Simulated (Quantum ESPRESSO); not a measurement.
# MnSb: energy over the lowest against total spin moment, fitted and tested on a withheld row

System: MnSb, 2 Mn and 2 Sb in the cell, space group P6_3/mmc. Cell as run: a = 4.128, b = 4.128, c = 5.789 Å, angles 90.0, 90.0, 120.0°, 4 atoms. From the study “Fixed-spin-moment curve of MnSb”.

Method: PBE; plane waves with GBRV 1.5 PBE potentials (Quantum ESPRESSO 7.5). Settings shared by all rows: cutoff 544.23 eV, 8×8×8 k-mesh, fermi-dirac occupations, smearing width 0.05 eV. All runs start parallel; opposed orders may lie lower.

Computed values, one withheld:

| total spin moment (μB a cell) | energy over the lowest (meV a cell) |
| --- | --- |
| 0 | 2020 |
| 0.823 | 1929 |
| 1.646 | 1724 |
| 2.469 | 1432 |
| 3.292 | 1090 |
| 4.115 | 739 |
| 4.938 | ? |
| 5.761 | 143 |
| 6.584 | 3 |
| 6.7055 | 0 |
| 7.406 | 91 |
| 8.229 | 484 |
| 9.052 | 1212 |

What energy over the lowest should the row at total spin moment = 4.938 μB a cell hold? Fit a suitable law to the other rows.

**Law.** Time reversal makes the energy at fixed moment even in the moment, so it is expanded as a Landau series in M². In symbols, E = c0 + c2 M² + c4 M⁴ + c6 M⁶, with energy over the lowest in meV a cell.

**Fit.** Least squares on 12 rows gives c0 = 1987.08, c2 = -94.011, c4 = 1.2036 and c6 = -0.0021027.

| total spin moment (μB a cell) | computed | fit | computed − fit |
| --- | --- | --- | --- |
| 0 | 2020 | 1987.1 | 32.9 |
| 0.823 | 1929 | 1924.0 | 5.0 |
| 1.646 | 1724 | 1741.2 | -17.2 |
| 2.469 | 1432 | 1458.2 | -26.2 |
| 3.292 | 1090 | 1106.9 | -16.9 |
| 4.115 | 739 | 730.1 | 8.9 |
| 5.761 | 143 | 115.9 | 27.1 |
| 6.584 | 3 | 2.2 | 0.8 |
| 6.7055 | 0 | 2.2 | -2.2 |
| 7.406 | 91 | 104.6 | -13.6 |
| 8.229 | 484 | 487.2 | -3.2 |
| 9.052 | 1212 | 1208.1 | 3.9 |

The fit has a minimum at M = 6.65 μB a cell. 

**Prediction.** At total spin moment = 4.938 μB a cell the law predicts 379.9 meV a cell. The computed value is 418 meV a cell, 38.1 above the prediction (10.0 % of it). The row lies between fitted rows, so this is an interpolation. The miss is 2.3 times the rms residual of the fit, 16.9.

Measured cost of this study's runs, whether or not they are used above (Quantum ESPRESSO's pw.x, SCF, PBE, spin-polarised, MnSb, 4 atoms, k-mesh 8×8×8, cutoff 544.2 eV): 13 runs, 41 to 81 s each, on 4 MPI ranks of AMD EPYC 7B13 (Zen 3), shared host.

[Hosts, paths, dates, database ids (printed as entryN), source tags and the programs' standing remarks are cut or masked in the printed files.]

[Where a cell is said to come from a database of computed structures, the database is the Materials Project.]
